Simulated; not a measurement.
# 3-layer puckered GeS (AB) in a perpendicular field, part 2 of 3

Aim: how the 3-layer puckered GeS (AB) screens a field along its normal, and what the field does to its bands. A positive field points along +c.

Plane-wave DFT, LDA, built-in PAW (the session's first sound run).

So far. Step 2 (Relaxation): The lattice constant a goes from 4.470 to 3.982 Å.

## Step 3: Atoms held, field 0, start network

A sawtooth potential applies the field, turning back in the middle of the vacuum. With the dipole correction the typed value is the field outside the slab. The induced dipole is small, so the SCF threshold is tight.

The cell differs from the one that the last finished run ended in (c 57.620 → 30.817 Å).

input.yaml

```yaml
crystal:
  lattice:
    - [3.9821425379, 0.0, 0.0]
    - [0.0, 3.7009343473, 0.0]
    - [0.0, 0.0, 30.8174699854]
  atoms:
    - { symbol: Ge, position: [0.0391839844, 0.0, 0.2920421438] }
    - { symbol: S, position: [0.4484486867, 0.5, 0.2978838733] }
    - { symbol: S, position: [0.9507119625, 0.0, 0.3680835698] }
    - { symbol: Ge, position: [0.5468766805, 0.5, 0.3744270243] }
    - { symbol: Ge, position: [0.058238607, 0.5, 0.457482296] }
    - { symbol: S, position: [0.456540079, 0.0, 0.4656533745] }
    - { symbol: S, position: [0.956540079, 0.5, 0.5343466255] }
    - { symbol: Ge, position: [0.558238607, 0.0, 0.542517704] }
    - { symbol: Ge, position: [0.0468766805, 0.0, 0.6255729757] }
    - { symbol: S, position: [0.4507119625, 0.5, 0.6319164302] }
    - { symbol: S, position: [0.9484486867, 0.0, 0.7021161267] }
    - { symbol: Ge, position: [0.5391839844, 0.5, 0.7079578562] }
kpoints:
  mp_grid: { grid: [10, 12, 1] }
  band_path:
    path:
      - [0, 0, 0]
      - [0.5, 0, 0]
      - [0.5, 0.5, 0]
      - [0, 0, 0]
      - [0, 0.5, 0]
      - [0.5, 0.5, 0]
    npoints: 16
hamiltonian:
  xc: lda
scf:
  occupations: { method: fermi_dirac, width: 0.02585 }
  convergence: { dr2_threshold: 1.0e-10 }
efield:
  axis: 3
  dipole_correction: true
  ramp_position: 0.97
  ramp_width: 0.06
  amplitude: 0
output:
  dos: { projected: true, e_range: [-6, 5] }
  bader: true
  write_potential: true
  write_density: true
  volumetric_format: npy
  elf: true
```

Command:

```bash
> dft run input.yaml --threads 4 --pin off --max-ram 6144MiB --backend cpu --events-out ev --progress --plain --runs-dir out
```

Numbers of over 12 decimals in the logs are rounded to 6 here.

Output:

```text
[...]
Crystal: 12 atoms, lattice volume = 454.177 Å³
Basis set: ecut = 420 eV, 8871 PW (Γ)
Bands: 72, of which v1, the nominal top of the filled ones, is band 60 counted from 1 (59 counted from 0)
Symmetry: 2 space group operations
k-points: 42 of 120 (time reversal used)
[...]
SCF iter   1: F=—  HF=-30514.602036 eV  |F-HF|=—  |Δ(HF+E_count)|=         —  Δρ=4.51e-3  dr2=1.40e-1  ethr=1.77e-3  p=0.000 e·Å  D=2.82e-13 V/Å  ΔV_dip=-0.00 eV  dr2_dipole=5.66e-12  V_vac-E_F(+/−)=4.57/4.57 eV  ⟨swp⟩=7.2  Hψ=11910  notcnv=0  defer=23
efield: sawtooth ramp at fractional position 0.9700 (set: `efield.ramp_position`, or a place that a band, a saddle search or an elastic batch's reference lends), width 0.0600; the density the first Hamiltonian is built on has a dipole p = 0.000 e·Å; the dipole correction subtracts the counter field D = 2.82e-13 V/Å, which shifts the + side's vacuum level by -0.00 eV against the − side's; the planar-averaged density in the ramp window peaks in size at 5.8e-6 e/Å³
[...]
SCF iter   2: F=—  HF=-30514.566601 eV  |F-HF|=—  |Δ(HF+E_count)|=   3.54e-2  Δρ=2.06e-3  dr2=4.35e-2  ethr=1.16e-4  p=0.000 e·Å  D=3.36e-6 V/Å  ΔV_dip=-0.00 eV  dr2_dipole=2.50e-9  V_vac-E_F(+/−)=4.59/4.59 eV  ⟨swp⟩=3.1  Hψ=4707  notcnv=0  defer=229
[...]
SCF iter  14: F=-30514.560518 eV  HF=-30514.560518 eV  |F-HF|=2.07e-10  |Δ(HF+E_count)|=  1.06e-10  Δρ=4.61e-8  dr2=2.68e-11  ethr=1.00e-12  p=0.000 e·Å  D=4.09e-8 V/Å  ΔV_dip=-0.00 eV  dr2_dipole=4.23e-14  V_vac-E_F(+/−)=4.43/4.43 eV  ⟨swp⟩=10.3  Hψ=7941  notcnv=0
SCF 1 converged in 14 iterations: F = -30514.560518 eV  dr2 = 2.68e-11
[...]
NSCF: frozen V_eff on 81 k-points
efield: sawtooth ramp at fractional position 0.9700 (kept from the solve that this one continues, or follows in the run), width 0.0600; the density the first Hamiltonian is built on has a dipole p = 0.000 e·Å; the dipole correction subtracts the counter field D = 4.09e-8 V/Å, which shifts the + side's vacuum level by -0.00 eV against the − side's; the planar-averaged density in the ramp window peaks in size at 4.1e-6 e/Å³
[...]
SCF converged after 14 iterations
Free energy (F): -30514.560518 eV
[...]
Internal energy: -30514.560518 eV  (E = F + TS)
E sigma→0 (E₀):  -30514.560518 eV
Fermi energy:    2.220045 eV
Dipole field:    D = -0.000000 V/Å  (p = -0.000000 e·Å, saw-weighted, corrected)
Work function:   Φ+ = 4.4273 eV   Φ− = 4.4273 eV
Levels:          The Fermi level and band energies are counted from a zero that moves with the ramp; work functions are not
[...]
--- Band table (eV; the first three rows and the last of 42) ---
  k-point 0: bands = [... 56 lower, -0.1041, 1.2086, 1.4289, 1.5567, 2.6701, 3.8441, 4.3018, 4.3061, ... 8 higher]
  k-point 1: bands = [... 56 lower, 0.1228, 1.2190, 1.4186, 1.5175, 2.7023, 3.8747, 4.5501, 4.5552, ... 8 higher]
  k-point 2: bands = [... 56 lower, 0.4252, 1.2106, 1.3138, 1.3305, 2.8408, 3.9515, 4.5051, 4.6684, ... 8 higher]
  k-point 41: bands = [... 56 lower, -0.0915, -0.0915, -0.0037, -0.0037, 4.7762, 4.7762, 4.8311, 4.8311, ... 8 higher]
--- Bader charges: 12 sites ---
  site symbol  charge [e]  shift [e]
     0     Ge      0.7995     0.0008
     1      S     -0.7985     0.0010
     2      S     -0.7985     0.0008
     3     Ge      0.7958     0.0009
     4     Ge      0.7949     0.0010
     5      S     -0.7932     0.0010
     6      S     -0.7933     0.0010
     7     Ge      0.7949     0.0010
     8     Ge      0.7958     0.0009
     9      S     -0.7985     0.0008
    10      S     -0.7985     0.0010
    11     Ge      0.7995     0.0008
  estimated error of the sums over rays = 4.3e-4 e
```

Elapsed: 65 s, on 4 threads of Intel Xeon Platinum 8559C (Emerald Rapids), shared host; peak memory 2.3 GiB.

The column dr2 measures how far the density is from self-consistency, as an energy; F and HF (Harris–Foulkes) agree once it is small.

Numbers from this step:

| Item | Value |
| --- | --- |
| dipole along the normal | -3.58e-7 e·Å |
| gap along the path | 0.8544 eV |
| smallest direct gap along the path | 1.113 eV |
| ionisation energy, upper face | 4.832 eV |
| electron affinity, upper face | 3.977 eV |
| gap, the smaller of path and mesh | 0.8544 eV |

Running mean over a fixed 2.7 Å (it still follows the layers) of the planar mean; the ramp of the sawtooth is left out. Electron's electrostatic potential energy less the Fermi level against z:

z (Å), electron's electrostatic potential energy less the Fermi level (eV) and a bar from the least value:
```
        4       4.43 ##############################
        5       4.43 ##############################
        6       4.38 ##############################
        7       3.58 ############################
        8      -1.33 #############
        9      -4.09 #####
       10      -6.00 
       11      -5.00 ###
       12      -4.07 ######
       13      -3.67 #######
       14      -4.15 #####
       15      -5.63 #
       16      -5.24 ##
       17      -4.07 ######
       18      -3.67 #######
       19      -4.14 #####
       20      -5.45 ##
       21      -5.66 #
       22      -3.90 ######
       23      -0.30 ################
       24       3.93 #############################
       25       4.40 ##############################
       26       4.43 ##############################
       27       4.43 ##############################
```

The density of states has structure finer than the step of the table below, so its rows give means over 0.25 eV, whole bins alone (the curve runs from -6 to 2.24 eV). Peaks (eV: height): -4.540: 9.44, -3.160: 8.64, -2.770: 10.9, -1.640: 9.14, -1.450: 10.2, -1.150: 9.87, 1.660: 9.50.

The density of states by energy, zero at the Fermi level of the run, which the smearing sets inside the gap; means over each step:

```
energy (eV)  density of states (states/eV a cell)
      -5.75                                  5.33
      -5.50                                  4.64
      -5.25                                  4.42
      -5.00                                  6.02
      -4.75                                  5.99
      -4.50                                  8.61
      -4.25                                  7.14
      -4.00                                  7.35
      -3.75                                  6.86
      -3.50                                  6.82
      -3.25                                  8.11
      -3.00                                  7.58
      -2.75                                  10.5
      -2.50                                  7.12
      -2.25                                  4.34
      -2.00                                  5.54
      -1.75                                  6.69
      -1.50                                  8.51
      -1.25                                  8.43
      -1.00                                  6.88
      -0.75                                  3.59
      -0.50                                 0.369
      -0.25                                     0
       0.00                                     0
       0.25                                     0
       0.50                                 0.525
       0.75                                 0.904
       1.00                                  3.33
       1.25                                  5.16
       1.50                                  6.65
       1.75                                  6.69
       2.00                                  6.78
```

Projected DOS per atom over height of the atomic layer and energy from the Fermi level. Layers: GeS GeS GeS GeS GeS GeS from below.

Ten even steps from '0' (0.000 states/eV) to '9' (0.859 states/eV), each cell a mean:
```
866668
665566
455554
222222
000000
000000
000000
000000
655556
877778
667766
445544
655556
999999
777777
666666
766667
776677
675576
555555
345543
344443
```
Columns: height of the atomic layer (Å) from 9.09 to 21.7 (not evenly spaced); rows upwards: energy from the Fermi level (eV) from -5.96 to 2.23.

Electronic bands along the path, in eV, zero at the Fermi level of the run, which the smearing sets inside the gap:

```
  point  band 57  band 58  band 59  band 60  band 61  band 62  band 63  band 64
      Γ    -2.32    -1.01    -0.79    -0.66     0.45     1.62     2.08     2.09
halfway    -1.26    -1.15    -0.86    -0.75     0.98     1.19     1.66     1.98
      X    -0.99    -0.99    -0.77    -0.77     1.08     1.08     1.50     1.50
halfway    -2.00    -2.00    -1.49    -1.49     1.88     1.88     2.72     2.72
      S    -2.31    -2.31    -2.22    -2.22     2.56     2.56     2.61     2.61
halfway    -1.84    -1.19    -0.91    -0.89     1.06     1.42     1.69     2.05
      Γ    -2.32    -1.01    -0.79    -0.66     0.45     1.62     2.08     2.09
halfway    -1.40    -1.31    -1.10    -1.07     0.90     1.49     1.74     1.76
      Y    -1.37    -1.37    -1.21    -1.21     1.06     1.06     1.18     1.18
halfway    -2.14    -2.14    -1.78    -1.78     1.79     1.79     2.52     2.52
      S    -2.31    -2.31    -2.22    -2.22     2.56     2.56     2.61     2.61
```

Electrostatic potential energy in the ca plane at fractional y = 0.000, with atoms of Ge and S within 0.2 Å of it. With pseudopotentials it is smooth inside the atoms' cores, unlike the true potential.

Ten even steps from '0' (-37 eV) to '9' (7 eV), each cell a mean:
```
99999999999999999998410157501116999999999999
99999999999999999999854678720038999999999887
99999999999999999999998899976689999988898732
99999999999999999999999999999999999632478410
99999999999999999999999999999999997201057400
99999999999999999999999999999999997112058621
99999999999999999999887889999999998410278876
99999999999999999998643478988899999876799999
99999999999999999997300047852368999999999999
99999999999999999997200037600027999999999999
```
Columns run along c (16.0 Å, from fractional 0.04 to 0.55 of the cell; values clipped at the 3rd and 97th percentile), rows up along a (4.0 Å). Atoms in or near the plane, at fractional coordinates: Ge at (0.29, 0.04), S at (0.37, 0.95), S at (0.47, 0.46), Ge at (0.54, 0.56).

ELF in the ca plane at fractional y = 0.000, with atoms of Ge and S within 0.2 Å of it. It is the smooth field of the valence electrons, not physical close to the nuclei.

Ten even steps from '0' (0.00) to '9' (0.89), each cell a mean:
```
00000000000000026898631246970289610000000011
00000000000000013689765435886788300233211122
00000000000000000135554312588874104788753232
00000000000000000000111000245531038999985310
00000000000000000000000000011100059952797410
00000000000000000000011100000000059820697432
00000000000000000012222211123320037876885345
00000000000000001355443322478874014788862123
00000000000000013687510134899998301245420000
00000000000000026897501036983599600011000000
```
Columns run along c (16.0 Å, from fractional 0.04 to 0.55 of the cell), rows up along a (4.0 Å). Atoms in or near the plane, at fractional coordinates: Ge at (0.29, 0.04), S at (0.37, 0.95), S at (0.47, 0.46), Ge at (0.54, 0.56).

Valence density in the ca plane at fractional y = 0.000, with atoms of Ge and S within 0.2 Å of it. It is the smooth field of the valence electrons, not physical close to the nuclei.

Values in e/Å³, 6 rows by 16 columns, each cell a mean:
```
 0  0  0  0  0  0  0  1  3  1  1  1  0  0  0  0
 0  0  0  0  0  0  0  0  0  0  1  0  0  0  0  2
 0  0  0  0  0  0  0  0  0  0  0  0  0  1  1 14
 0  0  0  0  0  0  0  0  0  0  0  0  0  1  1  1
 0  0  0  0  0  0  0  1  1  0  0  0  0  1  0  0
 0  0  0  0  0  0  0  5 16  1  1  0  0  0  0  0
```
Columns run along c (16.0 Å, from fractional 0.04 to 0.55 of the cell), rows up along a (4.0 Å). Atoms in or near the plane, at fractional coordinates: Ge at (0.29, 0.04), S at (0.37, 0.95), S at (0.47, 0.46), Ge at (0.54, 0.56).

The gap is 0.85 eV, with the valence edge 4.83 eV and the conduction edge 3.98 eV under the upper vacuum level.

## Step 4: Atoms held, field 0.1 V/Å

Edit input.yaml of step 3 so:

```diff
@@ -37,8 +37,6 @@
   dipole_correction: true
-  ramp_position: 0.97
-  ramp_width: 0.06
-  amplitude: 0
+  ramp_position: 0.9643
+  ramp_width: 0.0714
+  amplitude: 0.1
 output:
-  dos: { projected: true, e_range: [-6, 5] }
-  bader: true
   write_potential: true
@@ -46,2 +44 @@
   volumetric_format: npy
-  elf: true
```

Output:

```text
[...]
Crystal: 12 atoms, lattice volume = 454.177 Å³
Basis set: ecut = 420 eV, 8871 PW (Γ)
Bands: 72, of which v1, the nominal top of the filled ones, is band 60 counted from 1 (59 counted from 0)
Symmetry: 2 space group operations
k-points: 42 of 120 (time reversal used)
[...]
k-point 0: bands = [... 56 lower, -0.1020, 1.2056, 1.4256, 1.5618, 2.6681, 3.8426, 4.2902, 4.3118, ... 8 higher]
  k-point 1: bands = [... 56 lower, 0.1253, 1.2156, 1.4146, 1.5238, 2.7003, 3.8733, 4.5417, 4.5576, ... 8 higher]
  k-point 2: bands = [... 56 lower, 0.4290, 1.2038, 1.3013, 1.3488, 2.8389, 3.9503, 4.5025, 4.6678, ... 8 higher]
  k-point 41: bands = [... 56 lower, -0.0916, -0.0916, -0.0066, 0.0074, 4.7691, 4.7816, 4.8137, 4.8444, ... 8 higher]
[key lines of the parts left out:]
SCF converged after 15 iterations
Free energy (F): -30514.566433 eV
Fermi energy:    2.221901 eV
Dipole field:    D = 0.047132 V/Å  (p = 0.118299 e·Å, saw-weighted, corrected)
```

Wall time 44 s (4 threads); peak memory 1.8 GiB.

The dipole is 0.118 e·Å, and the gap 0.846 eV.

## Step 5: Single point, field -0.1 V/Å

Edit input.yaml of step 4 so:

```diff
@@ -39,3 +39,3 @@
   ramp_width: 0.0714
-  amplitude: 0.1
+  amplitude: -0.1
 output:
```

Output:

```text
[...]
Crystal: 12 atoms, lattice volume = 454.177 Å³
Basis set: ecut = 420 eV, 8871 PW (Γ)
Bands: 72, of which v1, the nominal top of the filled ones, is band 60 counted from 1 (59 counted from 0)
Symmetry: 2 space group operations
k-points: 42 of 120 (time reversal used)
[...]
k-point 0: bands = [... 56 lower, -0.1020, 1.2056, 1.4256, 1.5618, 2.6680, 3.8426, 4.2902, 4.3118, ... 8 higher]
  k-point 1: bands = [... 56 lower, 0.1253, 1.2156, 1.4146, 1.5238, 2.7003, 3.8733, 4.5417, 4.5576, ... 8 higher]
  k-point 2: bands = [... 56 lower, 0.4290, 1.2038, 1.3013, 1.3488, 2.8389, 3.9503, 4.5025, 4.6678, ... 8 higher]
  k-point 41: bands = [... 56 lower, -0.0916, -0.0916, -0.0066, 0.0074, 4.7691, 4.7816, 4.8137, 4.8444, ... 8 higher]
[key lines of the parts left out:]
SCF converged after 15 iterations
Free energy (F): -30514.566433 eV
Fermi energy:    2.221900 eV
Dipole field:    D = -0.047133 V/Å  (p = -0.118300 e·Å, saw-weighted, corrected)
```

Wall time 44 s (4 threads); peak memory 1.9 GiB.

The dipole is -0.118 e·Å, and the gap 0.846 eV.

## Step 6: Single point, field 0.5 V/Å

Edit input.yaml of step 5 so:

```diff
@@ -37,5 +37,5 @@
   dipole_correction: true
-  ramp_position: 0.9643
-  ramp_width: 0.0714
-  amplitude: -0.1
+  ramp_position: 0.9113
+  ramp_width: 0.1774
+  amplitude: 0.5
 output:
```

Output:

```text
[...]
Crystal: 12 atoms, lattice volume = 454.177 Å³
Basis set: ecut = 420 eV, 8871 PW (Γ)
Bands: 72, of which v1, the nominal top of the filled ones, is band 60 counted from 1 (59 counted from 0)
Symmetry: 2 space group operations
k-points: 42 of 120 (time reversal used)
[...]
k-point 0: bands = [... 56 lower, -0.0529, 1.1385, 1.3838, 1.6423, 2.6170, 3.7957, 4.1859, 4.3108, ... 8 higher]
  k-point 1: bands = [... 56 lower, 0.1765, 1.1413, 1.3736, 1.6120, 2.6505, 3.8299, 4.4416, 4.5480, ... 8 higher]
  k-point 2: bands = [... 56 lower, 0.4967, 1.0923, 1.2715, 1.4670, 2.7915, 3.9156, 4.4422, 4.6487, ... 8 higher]
  k-point 41: bands = [... 56 lower, -0.1063, -0.0942, 0.0597, 0.0925, 4.7013, 4.7433, 4.7780, 4.8389, ... 8 higher]
[key lines of the parts left out:]
SCF converged after 18 iterations
Free energy (F): -30514.708460 eV
Fermi energy:    2.244019 eV
Dipole field:    D = 0.235875 V/Å  (p = 0.592031 e·Å, saw-weighted, corrected)
```

Elapsed: 48 s, on 4 threads; peak memory 1.8 GiB; 3.2 min of CPU time.

The dipole is 0.592 e·Å, and the gap 0.707 eV.

## Step 7: Single point, field -0.3 V/Å

Edit input.yaml of step 6 so:

```diff
@@ -37,6 +37,8 @@
   dipole_correction: true
-  ramp_position: 0.9113
-  ramp_width: 0.1774
-  amplitude: 0.5
+  ramp_position: 0.962
+  ramp_width: 0.076
+  amplitude: -0.3
 output:
+  dos: { projected: true, e_range: [-6, 5] }
+  bader: true
   write_potential: true
@@ -44 +46,2 @@
   volumetric_format: npy
+  elf: true
```

Output:

```text
[...]
Crystal: 12 atoms, lattice volume = 454.177 Å³
Basis set: ecut = 420 eV, 8871 PW (Γ)
Bands: 72, of which v1, the nominal top of the filled ones, is band 60 counted from 1 (59 counted from 0)
Symmetry: 2 space group operations
k-points: 42 of 120 (time reversal used)
[...]
0     Ge      0.8132     0.0008
     1      S     -0.7900     0.0010
     2      S     -0.8015     0.0008
     3     Ge      0.7925     0.0009
     4     Ge      0.7984     0.0010
     5      S     -0.7907     0.0010
     6      S     -0.7956     0.0010
     7     Ge      0.7913     0.0010
     8     Ge      0.7990     0.0009
     9      S     -0.7954     0.0008
    10      S     -0.8067     0.0010
    11     Ge      0.7855     0.0008
  estimated error of the sums over rays = 4.3e-4 e
[key lines of the parts left out:]
SCF converged after 16 iterations
Free energy (F): -30514.613763 eV
Fermi energy:    2.233327 eV
Dipole field:    D = -0.141447 V/Å  (p = -0.355023 e·Å, saw-weighted, corrected)
```

Wall time 70 s (4 threads); peak memory 2.3 GiB; 4.7 min of CPU time.

The dipole is -0.355 e·Å, and the gap 0.791 eV.

(Part 2 of 3 ends here.)

[Logs are printed without paths, hosts, clocks, repeated set-up lines and the standing remarks that a program may print on its own settings, such as how far it seeks lower states.]

[Hosts, paths, dates, database ids (printed as entryN), source tags and the programs' standing remarks are cut or masked in the printed files.]

[Maps of the electrostatic potential energy from the program leave out the sawtooth potential of an applied field or a dipole correction, so their vacuum need not be flat; planar profiles and work functions include it.]
